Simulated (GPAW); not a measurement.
# STM contrast on 1T-VSe2 monolayer, part 2 of 2

Wanted: filled- and empty-state images of 1T-VSe2 monolayer, with its work function.

GPAW 26.7.0; GPAW, PAW setups; layer in a repeated cell with vacuum, relaxation of atoms and in-plane cell (the session's first sound run).

So far. Step 2 (Relaxation): The relaxation lowered the energy of the cell by 0.274 eV (energies extrapolated to zero smearing; the optimiser's log prints free energies). The largest force left on a free atom is 0.011 eV/Å.

### Step 3. Plane waves, PBE (continued)

Level of this step: GPAW, PAW setups; slab in vacuum (GPAW).

Tip height over the top atom over a1 and a2. Sample bias 1.5 V, constant current at the mean current 4.0 Å over the top atom.

Ten even steps from '0' (3.972 Å) to '9' (4.024 Å):
```
0124566666654210
1246777777764211
3467888888764322
4578999998754434
5678999987654444
5678999876554445
5678998765544445
5678987655444445
5678876554433445
5677765544333445
5566555443333445
4444444443334444
3223444444444444
1112344444444432
0012445555554421
0013455555554310
```
Columns: a1 from 0 to 0.938; rows upwards: a2 from 0 to 0.938.

Local density of states summed over the bias window over a1 and a2. Sample bias 1.5 V, constant height 4.0 Å over the top atom.

Values in units of 1e-5 arbitrary, 16 rows by 16 columns:
```
2.2 2.2 2.2 2.3 2.3 2.3 2.3 2.3 2.3 2.3 2.3 2.3 2.3 2.2 2.2 2.2
2.2 2.2 2.3 2.3 2.4 2.4 2.4 2.4 2.4 2.4 2.4 2.3 2.3 2.2 2.2 2.2
2.2 2.3 2.3 2.4 2.4 2.4 2.4 2.4 2.4 2.4 2.4 2.3 2.3 2.2 2.2 2.2
2.3 2.3 2.4 2.4 2.4 2.4 2.4 2.4 2.4 2.4 2.4 2.3 2.3 2.3 2.2 2.3
2.3 2.3 2.4 2.4 2.4 2.5 2.5 2.4 2.4 2.4 2.3 2.3 2.3 2.3 2.3 2.3
2.3 2.3 2.4 2.4 2.4 2.5 2.4 2.4 2.4 2.3 2.3 2.3 2.3 2.3 2.3 2.3
2.3 2.3 2.4 2.4 2.4 2.4 2.4 2.4 2.3 2.3 2.3 2.3 2.3 2.3 2.3 2.3
2.3 2.3 2.4 2.4 2.4 2.4 2.4 2.3 2.3 2.3 2.3 2.3 2.3 2.3 2.3 2.3
2.3 2.3 2.4 2.4 2.4 2.4 2.3 2.3 2.3 2.3 2.3 2.2 2.2 2.3 2.3 2.3
2.3 2.3 2.4 2.4 2.4 2.3 2.3 2.3 2.3 2.3 2.2 2.2 2.2 2.3 2.3 2.3
2.3 2.3 2.3 2.3 2.3 2.3 2.3 2.3 2.3 2.2 2.2 2.2 2.2 2.3 2.3 2.3
2.3 2.3 2.3 2.3 2.3 2.3 2.3 2.3 2.3 2.2 2.2 2.2 2.3 2.3 2.3 2.3
2.2 2.2 2.2 2.2 2.3 2.3 2.3 2.3 2.3 2.3 2.3 2.3 2.3 2.3 2.3 2.3
2.2 2.2 2.2 2.2 2.2 2.3 2.3 2.3 2.3 2.3 2.3 2.3 2.3 2.3 2.2 2.2
2.2 2.2 2.2 2.2 2.3 2.3 2.3 2.3 2.3 2.3 2.3 2.3 2.3 2.3 2.2 2.2
2.1 2.2 2.2 2.2 2.3 2.3 2.3 2.3 2.3 2.3 2.3 2.3 2.3 2.2 2.2 2.2
```
Columns: a1 from 0 to 0.938; rows upwards: a2 from 0 to 0.938.

The potential is flat to 8.9e-6 eV/Å where it is read, so the vacuum is wide enough.

### Step 4. A changed run

One more run, with changed settings.

File run.py:

```python
import json
import numpy as np
from ase import Atoms
from gpaw import GPAW, PW

slab = Atoms(
    ['Se', 'V', 'Se'],
    positions=[
        [1.67580, 0.96752, 9.00000],
        [-0.00000, 0.00000, 10.57771],
        [-0.00000, 1.93505, 12.15542]],
    cell=[[3.35159, 0.0, 0.0], [-1.6758, 2.90256, 0.0], [0.0, 0.0, 21.1554]],
    pbc=[True, True, False],
    magmoms=[0.0, 1.0, 0.0])

slab.calc = GPAW(mode=PW(140), xc='PBE', kpts={'size': (12, 12, 1), 'gamma': True},
                 occupations={'name': 'fermi-dirac', 'width': 0.05}, nbands='160%',
                 convergence={'density': 1e-05}, maxiter=100,
                 poissonsolver={'dipolelayer': 'xy'},
                 symmetry={'tolerance': 1e-3}, txt='slab.txt')
result = {}
energy = slab.get_potential_energy()
fermi = slab.calc.get_fermi_level()
v = slab.calc.get_electrostatic_potential().mean((0, 1)) - fermi
n = slab.calc.get_pseudo_density().mean((0, 1))
L = slab.cell[2, 2]
z = np.arange(len(v)) * L / len(v)
low, high = slab.positions[:, 2].min(), slab.positions[:, 2].max()
below, above = np.interp([low - 6.8, high + 6.8], z, v)
slopes = [np.interp(x, z, np.gradient(v, z)) for x in (low - 6.8, high + 6.8)]
eps = np.array([[slab.calc.get_eigenvalues(k, s) for k in range(len(slab.calc.get_ibz_k_points()))]
                for s in range(slab.calc.get_number_of_spins())]) - fermi
top, bottom = eps[eps < 0].max(), eps[eps > 0].min()
dipole = slab.get_dipole_moment()[2]
print(f'energy {energy:.4f} eV, Fermi level {fermi:.4f} eV, dipole {dipole:.5f} e A')
print(f'potential 6.8 A off the faces, from the Fermi level: lower {below:.4f} eV, upper {above:.4f} eV')
print(f'slope of the potential there: lower {slopes[0]:.5f}, upper {slopes[1]:.5f} eV/A')
print(f'nearest levels on the mesh: {top:.4f} and {bottom:.4f} eV')
print('magnetic moment', round(slab.get_magnetic_moment(), 3))
result.update(energy=energy, fermi=fermi, dipole=dipole, below=below, above=above, slopes=slopes, edges=[top, bottom],
              z=z.tolist(), v=v.tolist(), n=n.tolist(), positions=slab.positions.tolist(),
              forces=slab.get_forces(apply_constraint=False).tolist(), moments=slab.get_magnetic_moments().tolist())
json.dump(result, open('result.json', 'w'))
```

Launch:

```console
$ OMP_NUM_THREADS=1 OPENBLAS_NUM_THREADS=1 python run.py
```

The program printed:

```text
energy -13.5303 eV, Fermi level -1.5420 eV, dipole 0.00035 e A
potential 6.8 A off the faces, from the Fermi level: lower 5.1153 eV, upper 5.1116 eV
slope of the potential there: lower -0.00381, upper 0.00381 eV/A
nearest levels on the mesh: -0.0272 and 0.0023 eV
magnetic moment 0.728
```

Wall time 8.9 s (1 thread of INTEL XEON PLATINUM 8581C at 2.30GHz (Emerald Rapids), shared host); peak memory 0.15 GiB.

The run finished. A setting was moved off its sound value on purpose, so it serves as a test and not as the result.

The fault put into the input: a cutoff far too low (ecut = 140).

Side by side:

| quantity | this run | sound run | difference |
| --- | --- | --- | --- |
| upper work function (eV) | 5.1116 | 4.9998 | 0.112 |
| lower work function (eV) | 5.1153 | 5.0034 | 0.112 |
| sum of the site moments (μB) | 0.68015 | 0.63315 | 0.0470 |

The two runs differ clearly in the sum of the site moments: 0.680 μB against 0.633 μB.

### Step 5. Outcome

```yaml
work_function_both_faces: 5.00 eV
dipole_along_the_normal: 3.5e-4 e Å, near the numerical noise
corrugation_at_minus_2_v: 0.163 Å
corrugation_at_minus_1_v: 0.203 Å as printed, 0.15 Å or less without short-wave noise
corrugation_at_1p5_v: 0.0516 Å
```

What this shows: At -1 V GPAW's map carries short-wave noise, which can't be real at this height: without waves under 1.5 Å it spans 0.15 Å against 0.20 Å printed. The reading below uses the filtered value, which may still be too high. The corrugation at constant current is largest at -2 V, where the tip height varies by 0.16 Å over the cell. Negative sample bias images filled states, positive bias empty ones. The images are of Tersoff-Hamann type: an s-wave tip, no tip-sample forces, heights closer than in a microscope. The small printed dipole stands for a step of -6.4 meV from the lower to the upper face, and the probes find -3.6 meV; values this small are near the numerical noise of both. One magnetic start was tried; another order may lie lower. The layer's cell and atoms come from the relaxation; spin-orbit coupling and temperature are left out.

[Logs are printed without paths, hosts, clocks, repeated set-up lines and the standing remarks that a program may print on its own settings, such as how far it seeks lower states.]

[Hosts, paths, dates, database ids (printed as entryN), source tags and the programs' standing remarks are cut or masked in the printed files.]
